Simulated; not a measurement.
# Amorphous Si2O: valence band and core levels, part 4 of 8

How wide do site differences make the core lines of amorphous Si2O?

DFT, PBE, plane-wave PAW, scalar-relativistic; PAW set soft_1.

So far. Step 4 (Dynamics at 1760 K): Beyond half the shortest lattice vector, 4.6 Å, g(r) counts periodic images.

## Step 5: Dynamics at 300 K

A short run with the thermostat set to 300 K, starting from rest and too brief to equilibrate, lets it settle further; the cutoff and mesh are cut down, since only a plausible structure is wanted.

Input file input.yaml:

```yaml
crystal:
  lattice:
    - [9.1363297067, 0.0, 0.0]
    - [0.0, 9.1363297067, 0.0]
    - [0.0, 0.0, 9.1363297067]
  atoms:
    - { symbol: Si, position: [0.5461129217, 0.4662638869, 0.4544089633] }
    - { symbol: Si, position: [0.0523771391, 1.3045824299, 1.0030758071] }
    - { symbol: Si, position: [0.8988698303, 0.7076546678, 0.5810112512] }
    - { symbol: Si, position: [0.1378309389, 0.1635792757, 0.7208273891] }
    - { symbol: Si, position: [0.9526402812, -0.2114546821, 0.1616633181] }
    - { symbol: Si, position: [-0.007426392, 0.1554765697, 0.3112888942] }
    - { symbol: Si, position: [0.7395221014, 0.8312415102, -0.0033412175] }
    - { symbol: Si, position: [1.0032462008, 0.5710757486, 0.3138989936] }
    - { symbol: Si, position: [0.8423638326, 0.5417884563, 0.0269812489] }
    - { symbol: Si, position: [1.029797911, 0.4336022886, 0.5431775373] }
    - { symbol: Si, position: [0.2756328362, 0.454388445, 0.6566502069] }
    - { symbol: Si, position: [0.5890562654, 0.9560042294, 0.7527736779] }
    - { symbol: Si, position: [0.588471882, 0.7419722426, 0.6046527447] }
    - { symbol: Si, position: [0.929506144, 1.1478613138, 0.5625776244] }
    - { symbol: Si, position: [0.1375816801, 0.7452643863, 0.671716678] }
    - { symbol: Si, position: [1.041589648, 1.0471602675, -0.0881481767] }
    - { symbol: Si, position: [0.1712826299, 0.8317818222, -0.0545464126] }
    - { symbol: Si, position: [0.1798305311, 0.2989368148, 0.2022592306] }
    - { symbol: Si, position: [0.0391522371, 0.5124047063, -0.1425359923] }
    - { symbol: Si, position: [0.71634333, 0.5358589317, 0.7805209882] }
    - { symbol: Si, position: [0.7516484189, 1.3250810422, 1.0137221089] }
    - { symbol: Si, position: [0.8103709443, 1.0960423824, 0.1108350915] }
    - { symbol: Si, position: [0.4686116643, 0.6023893793, 0.7751430535] }
    - { symbol: Si, position: [-0.089268734, 0.8862364255, 0.7664211831] }
    - { symbol: Si, position: [0.5497134446, 0.2716957103, 1.2006133158] }
    - { symbol: Si, position: [0.2926248417, 0.7166547472, 0.4244244723] }
    - { symbol: Si, position: [0.725114545, 0.2485530682, 0.634257516] }
    - { symbol: Si, position: [0.4740220356, 0.7963219862, 0.9671881501] }
    - { symbol: O, position: [0.4411988848, 0.7810818585, 0.4995113337] }
    - { symbol: O, position: [0.1684661642, 0.4858247939, 0.2365413625] }
    - { symbol: O, position: [-0.1691042541, -0.0152968414, 0.617283167] }
    - { symbol: O, position: [0.5722165038, 0.2961799301, 1.0330723226] }
    - { symbol: O, position: [0.1305678929, -0.2506381491, 0.0982388024] }
    - { symbol: O, position: [0.5709065031, 0.4216971618, 0.2939941102] }
    - { symbol: O, position: [0.746404228, 0.3541823511, 0.8291105897] }
    - { symbol: O, position: [0.4654053245, 0.9865195337, 0.8661402529] }
    - { symbol: O, position: [0.6468876569, 0.1384120258, 0.2371583156] }
    - { symbol: O, position: [0.6655546964, 0.3772413212, 0.5514417797] }
    - { symbol: O, position: [0.2649014613, 0.299447603, 0.7321539537] }
    - { symbol: O, position: [0.6176845541, 1.09973518, 0.6538739895] }
    - { symbol: O, position: [0.3730523197, 0.2382980473, 1.2189002776] }
    - { symbol: O, position: [0.6421188089, 0.6105826188, 0.4848260981] }
kpoints:
  mp_grid: { grid: [1, 1, 1] }
scf:
  occupations: { method: fermi_dirac, width: 0.1 }
  n_extra_bands: 27
hamiltonian:
  xc: pbe
  pseudopotentials: { kind: paw, paw: { folder: soft_1 } }
output:
  forces: true
basis:
  ecutwfc: 320
md:
  timestep: 1.5
  n_steps: 264
  ensemble: nvt_langevin
  temperature: 300
  seed: 2
```

On the command line:

```
$ dft run input.yaml --threads 8 --pin off --max-ram 23552MiB --backend cpu --events-out ev --progress --plain --runs-dir out
```

Numbers of over 12 decimals in the logs are rounded to 6 here.

Log:

```text
[...]
Crystal: 42 atoms, lattice volume = 762.632 Å³
Basis set: ecut = 320 eV, 9843 PW (Γ), exchange–correlation on 108×108×108 points (8 copies of the dense FFT grid, shifted against one another)
Bands: 125, of which v1, the nominal top of the filled ones, is band 98 counted from 1 (97 counted from 0)
Symmetry: 1 space group operations
k-points: 1
[...]
SCF iter   1: F=—  HF=-25742.362233 eV  |F-HF|=—  |Δ(HF+E_count)|=         —  Δρ=5.04e-2  dr2=3.02e1  ethr=3.10e-3  ⟨swp⟩=9.0  Hψ=737  notcnv=0
[...]
SCF iter  12: F=-25735.584368 eV  HF=-25735.584368 eV  |F-HF|=1.72e-9  |Δ(HF+E_count)|=  2.55e-10  Δρ=1.11e-6  dr2=9.65e-9  ethr=2.14e-11  ⟨swp⟩=5.0  Hψ=478  notcnv=0
SCF 1 converged in 12 iterations: F = -25735.584368 eV  dr2 = 9.65e-9
[...]
md step     0: t =     0.00 fs  T =     0.0 K  F+E_penalty+E_count = -25735.58436763 eV  E_kin = 0.000000 eV  (12 SCF iters)
[...]
SCF iter   7: F=-25735.757138 eV  HF=-25735.757138 eV  |F-HF|=3.82e-9  |Δ(HF+E_count)|=   3.49e-9  Δρ=9.59e-7  dr2=8.02e-9  ethr=2.14e-11  ⟨swp⟩=4.0  Hψ=411  notcnv=0
SCF 2 converged in 7 iterations: F = -25735.757138 eV  dr2 = 8.02e-9
md step     1: t =     1.50 fs  T =    43.6 K  F+E_penalty+E_count = -25735.75713822 eV  E_kin = 0.236580 eV  (7 SCF iters)
[...]
SCF iter   8: F=-25736.234523 eV  HF=-25736.234523 eV  |F-HF|=3.39e-9  |Δ(HF+E_count)|=  5.35e-10  Δρ=9.88e-7  dr2=6.84e-9  ethr=2.14e-11  ⟨swp⟩=4.0  Hψ=414  notcnv=0
SCF 3 converged in 8 iterations: F = -25736.234523 eV  dr2 = 6.84e-9
[...]
md step     2: t =     3.00 fs  T =   142.5 K  F+E_penalty+E_count = -25736.23452347 eV  E_kin = 0.773764 eV  (8 SCF iters)
[... from here on, the SCF cycles and remarks between the steps are left out ...]
md step     3: t =     4.50 fs  T =   268.8 K  F+E_penalty+E_count = -25736.91798032 eV  E_kin = 1.459255 eV  (8 SCF iters)
md step     4: t =     6.00 fs  T =   408.1 K  F+E_penalty+E_count = -25737.70122357 eV  E_kin = 2.215404 eV  (8 SCF iters)
md step     5: t =     7.50 fs  T =   532.3 K  F+E_penalty+E_count = -25738.49225807 eV  E_kin = 2.889882 eV  (7 SCF iters)
md step     6: t =     9.00 fs  T =   656.4 K  F+E_penalty+E_count = -25739.22129413 eV  E_kin = 3.563304 eV  (6 SCF iters)
md step     7: t =    10.50 fs  T =   771.8 K  F+E_penalty+E_count = -25739.84182696 eV  E_kin = 4.190013 eV  (6 SCF iters)
md step     8: t =    12.00 fs  T =   854.8 K  F+E_penalty+E_count = -25740.32993404 eV  E_kin = 4.640516 eV  (7 SCF iters)
md step     9: t =    13.50 fs  T =   881.0 K  F+E_penalty+E_count = -25740.67528704 eV  E_kin = 4.783123 eV  (6 SCF iters)
md step    10: t =    15.00 fs  T =   906.7 K  F+E_penalty+E_count = -25740.87836853 eV  E_kin = 4.922466 eV  (9 SCF iters)
md step    11: t =    16.50 fs  T =   926.1 K  F+E_penalty+E_count = -25740.96784375 eV  E_kin = 5.027729 eV  (7 SCF iters)
md step    12: t =    18.00 fs  T =   916.3 K  F+E_penalty+E_count = -25740.98262989 eV  E_kin = 4.974274 eV  (7 SCF iters)
md step    13: t =    19.50 fs  T =   895.9 K  F+E_penalty+E_count = -25740.95543068 eV  E_kin = 4.864035 eV  (7 SCF iters)
md step    14: t =    21.00 fs  T =   884.6 K  F+E_penalty+E_count = -25740.91893529 eV  E_kin = 4.802492 eV  (6 SCF iters)
md step    15: t =    22.50 fs  T =   858.6 K  F+E_penalty+E_count = -25740.89977080 eV  E_kin = 4.661201 eV  (7 SCF iters)
md step    16: t =    24.00 fs  T =   858.6 K  F+E_penalty+E_count = -25740.91596444 eV  E_kin = 4.661485 eV  (7 SCF iters)
md step    17: t =    25.50 fs  T =   867.0 K  F+E_penalty+E_count = -25740.98876604 eV  E_kin = 4.707105 eV  (7 SCF iters)
md step    18: t =    27.00 fs  T =   872.3 K  F+E_penalty+E_count = -25741.11968319 eV  E_kin = 4.735640 eV  (7 SCF iters)
md step    19: t =    28.50 fs  T =   886.3 K  F+E_penalty+E_count = -25741.29279856 eV  E_kin = 4.811802 eV  (7 SCF iters)
md step    20: t =    30.00 fs  T =   904.5 K  F+E_penalty+E_count = -25741.47396242 eV  E_kin = 4.910367 eV  (9 SCF iters)
md step    21: t =    31.50 fs  T =   949.3 K  F+E_penalty+E_count = -25741.63228838 eV  E_kin = 5.153531 eV  (7 SCF iters)
md step    22: t =    33.00 fs  T =   981.4 K  F+E_penalty+E_count = -25741.74683465 eV  E_kin = 5.328172 eV  (6 SCF iters)
md step    23: t =    34.50 fs  T =   957.8 K  F+E_penalty+E_count = -25741.79502109 eV  E_kin = 5.200019 eV  (7 SCF iters)
md step    24: t =    36.00 fs  T =   938.8 K  F+E_penalty+E_count = -25741.77984213 eV  E_kin = 5.096545 eV  (6 SCF iters)
md step    25: t =    37.50 fs  T =   893.9 K  F+E_penalty+E_count = -25741.71461538 eV  E_kin = 4.852932 eV  (6 SCF iters)
md step    26: t =    39.00 fs  T =   859.0 K  F+E_penalty+E_count = -25741.62914376 eV  E_kin = 4.663690 eV  (6 SCF iters)
md step    27: t =    40.50 fs  T =   832.8 K  F+E_penalty+E_count = -25741.55494548 eV  E_kin = 4.521295 eV  (6 SCF iters)
md step    28: t =    42.00 fs  T =   814.5 K  F+E_penalty+E_count = -25741.51488275 eV  E_kin = 4.421656 eV  (7 SCF iters)
md step    29: t =    43.50 fs  T =   787.2 K  F+E_penalty+E_count = -25741.51135505 eV  E_kin = 4.273446 eV  (6 SCF iters)
md step    30: t =    45.00 fs  T =   757.6 K  F+E_penalty+E_count = -25741.52447018 eV  E_kin = 4.113138 eV  (8 SCF iters)
md step    31: t =    46.50 fs  T =   760.1 K  F+E_penalty+E_count = -25741.53747726 eV  E_kin = 4.126378 eV  (6 SCF iters)
md step    32: t =    48.00 fs  T =   763.0 K  F+E_penalty+E_count = -25741.54278088 eV  E_kin = 4.142399 eV  (6 SCF iters)
md step    33: t =    49.50 fs  T =   770.0 K  F+E_penalty+E_count = -25741.53895079 eV  E_kin = 4.180386 eV  (6 SCF iters)
md step    34: t =    51.00 fs  T =   762.1 K  F+E_penalty+E_count = -25741.54808582 eV  E_kin = 4.137180 eV  (6 SCF iters)
md step    35: t =    52.50 fs  T =   747.9 K  F+E_penalty+E_count = -25741.58966661 eV  E_kin = 4.060207 eV  (6 SCF iters)
md step    36: t =    54.00 fs  T =   754.8 K  F+E_penalty+E_count = -25741.65321173 eV  E_kin = 4.097904 eV  (6 SCF iters)
md step    37: t =    55.50 fs  T =   760.3 K  F+E_penalty+E_count = -25741.73413859 eV  E_kin = 4.127524 eV  (6 SCF iters)
md step    38: t =    57.00 fs  T =   736.7 K  F+E_penalty+E_count = -25741.81047523 eV  E_kin = 3.999744 eV  (6 SCF iters)
md step    39: t =    58.50 fs  T =   729.7 K  F+E_penalty+E_count = -25741.87402247 eV  E_kin = 3.961747 eV  (6 SCF iters)
[...]
md step    67: t =   100.50 fs  T =   651.4 K  F+E_penalty+E_count = -25744.20569965 eV  E_kin = 3.536484 eV  (6 SCF iters)
md step    68: t =   102.00 fs  T =   661.8 K  F+E_penalty+E_count = -25744.30404981 eV  E_kin = 3.593054 eV  (7 SCF iters)
md step    69: t =   103.50 fs  T =   667.4 K  F+E_penalty+E_count = -25744.41862591 eV  E_kin = 3.623000 eV  (6 SCF iters)
md step    70: t =   105.00 fs  T =   680.0 K  F+E_penalty+E_count = -25744.52386953 eV  E_kin = 3.691812 eV  (9 SCF iters)
md step    71: t =   106.50 fs  T =   686.1 K  F+E_penalty+E_count = -25744.61376052 eV  E_kin = 3.725004 eV  (7 SCF iters)
md step    72: t =   108.00 fs  T =   661.1 K  F+E_penalty+E_count = -25744.68833647 eV  E_kin = 3.589051 eV  (6 SCF iters)
md step    73: t =   109.50 fs  T =   660.5 K  F+E_penalty+E_count = -25744.74671166 eV  E_kin = 3.585933 eV  (6 SCF iters)
md step    74: t =   111.00 fs  T =   687.6 K  F+E_penalty+E_count = -25744.79056230 eV  E_kin = 3.732751 eV  (6 SCF iters)
md step    75: t =   112.50 fs  T =   698.7 K  F+E_penalty+E_count = -25744.82151851 eV  E_kin = 3.793082 eV  (7 SCF iters)
md step    76: t =   114.00 fs  T =   688.2 K  F+E_penalty+E_count = -25744.84362487 eV  E_kin = 3.735995 eV  (6 SCF iters)
md step    77: t =   115.50 fs  T =   701.3 K  F+E_penalty+E_count = -25744.87393974 eV  E_kin = 3.807269 eV  (6 SCF iters)
SCF iter   1: F=—  HF=-25744.920890 eV  |F-HF|=—  |Δ(HF+E_count)|=         —  Δρ=1.79e-4  dr2=2.34e-4  ethr=9.75e-7  ⟨swp⟩=3.0  Hψ=336  notcnv=0  defer=3
[...]
SCF iter   6: F=-25744.920618 eV  HF=-25744.920618 eV  |F-HF|=2.68e-8  |Δ(HF+E_count)|=   3.39e-8  Δρ=2.15e-6  dr2=3.67e-8  ethr=2.14e-11  ⟨swp⟩=5.0  Hψ=487  notcnv=0
SCF 79 converged in 6 iterations: F = -25744.920618 eV  dr2 = 3.67e-8
md step    78: t =   117.00 fs  T =   688.8 K  F+E_penalty+E_count = -25744.92061799 eV  E_kin = 3.739233 eV  (6 SCF iters)
SCF iter   1: F=—  HF=-25744.991320 eV  |F-HF|=—  |Δ(HF+E_count)|=         —  Δρ=1.78e-4  dr2=2.14e-4  ethr=1.20e-6  ⟨swp⟩=4.0  Hψ=351  notcnv=0  defer=3
[...]
SCF iter   6: F=-25744.990677 eV  HF=-25744.990677 eV  |F-HF|=2.29e-8  |Δ(HF+
```

It took 3.2 min on 8 threads of Arm Neoverse V2, shared host; peak memory 0.56 GiB; 21 min of CPU time.

The trajectory, sampled:

| time (fs) | T (K) | potential (meV/atom) |
| --- | --- | --- |
| 0.0 | 0 | 0.0 |
| 27.0 | 872 | -131.8 |
| 52.5 | 748 | -143.0 |
| 79.5 | 747 | -186.8 |
| 105.0 | 680 | -212.8 |
| 132.0 | 716 | -234.1 |
| 159.0 | 614 | -247.6 |
| 184.5 | 577 | -272.0 |
| 211.5 | 576 | -287.7 |
| 237.0 | 563 | -310.1 |
| 264.0 | 416 | -308.4 |
| 291.0 | 424 | -315.5 |
| 316.5 | 389 | -322.0 |
| 343.5 | 309 | -316.5 |
| 369.0 | 430 | -338.9 |
| 396.0 | 359 | -333.6 |

Mean square displacement at the end: Si 0.69 Å², O 0.85 Å².

From the last frames. Pair distribution g(r) against r; read off at these points:

| r (Å) | Si–Si | Si–O | O–O |
| --- | --- | --- | --- |
| 0.04 | 0 | 0 | 0 |
| 0.26 | 0 | 0 | 0 |
| 0.41 | 0 | 0 | 0 |
| 0.64 | 0 | 0 | 0 |
| 0.86 | 0 | 0 | 0 |
| 1.09 | 0 | 0 | 0 |
| 1.24 | 0 | 0 | 0 |
| 1.46 | 0 | 0 | 0 |
| 1.69 | 0 | 10.3 | 0 |
| 1.91 | 0 | 0.705 | 0 |
| 2.06 | 0 | 0 | 0 |
| 2.29 | 0.986 | 0 | 0 |
| 2.44 | 4.00 | 0 | 0 |
| 2.51 | 3.07 | 0 | 0.817 |
| 2.66 | 0.910 | 0 | 3.20 |
| 2.89 | 0.433 | 0.526 | 1.36 |
| 3.11 | 0.826 | 1.62 | 0 |
| 3.19 | 1.24 | 0.711 | 0.813 |
| 3.34 | 1.11 | 1.51 | 1.58 |
| 3.49 | 0.615 | 1.29 | 0.849 |
| 3.56 | 1.42 | 0.935 | 0.0813 |
| 3.71 | 0.768 | 0.955 | 1.65 |
| 3.86 | 2.02 | 0.311 | 1.25 |
| 3.94 | 1.18 | 0.949 | 0.599 |
| 4.09 | 1.45 | 1.25 | 1.91 |
| 4.31 | 0.763 | 0.888 | 0.888 |
| 4.54 | 0.927 | 1.22 | 1.40 |
| 4.76 | 0.739 | 0.751 | 0.592 |
| 4.91 | 1.14 | 0.834 | 1.54 |
| 5.14 | 0.792 | 1.09 | 1.13 |
| 5.36 | 0.592 | 1.08 | 0.969 |
| 5.51 | 1.45 | 0.909 | 1.09 |
| 5.59 | 1.08 | 0.620 | 0.860 |
| 5.74 | 1.06 | 0.705 | 1.16 |
| 5.96 | 1.00 | 0.893 | 0.668 |

Beyond half the shortest lattice vector, 4.6 Å, g(r) counts periodic images.

This step gave:

| Quantity | Value |
| --- | --- |
| free energy | -25749.5939 eV |
| energy at zero smearing | -25749.5673 eV |
| smearing term TS | 0.05306 eV |
| Fermi energy | 5.060 eV |
| gap on the k-mesh | 0.7362 eV |

(Continued in part 5 of 8.)

[Logs are printed without paths, hosts, clocks, repeated set-up lines and the standing remarks that a program may print on its own settings, such as how far it seeks lower states.]

[Hosts, paths, dates, database ids (printed as entryN), source tags and the programs' standing remarks are cut or masked in the printed files.]

[Maps of the electrostatic potential energy from the program leave out the sawtooth potential of an applied field or a dipole correction, so their vacuum need not be flat; work functions include it.]
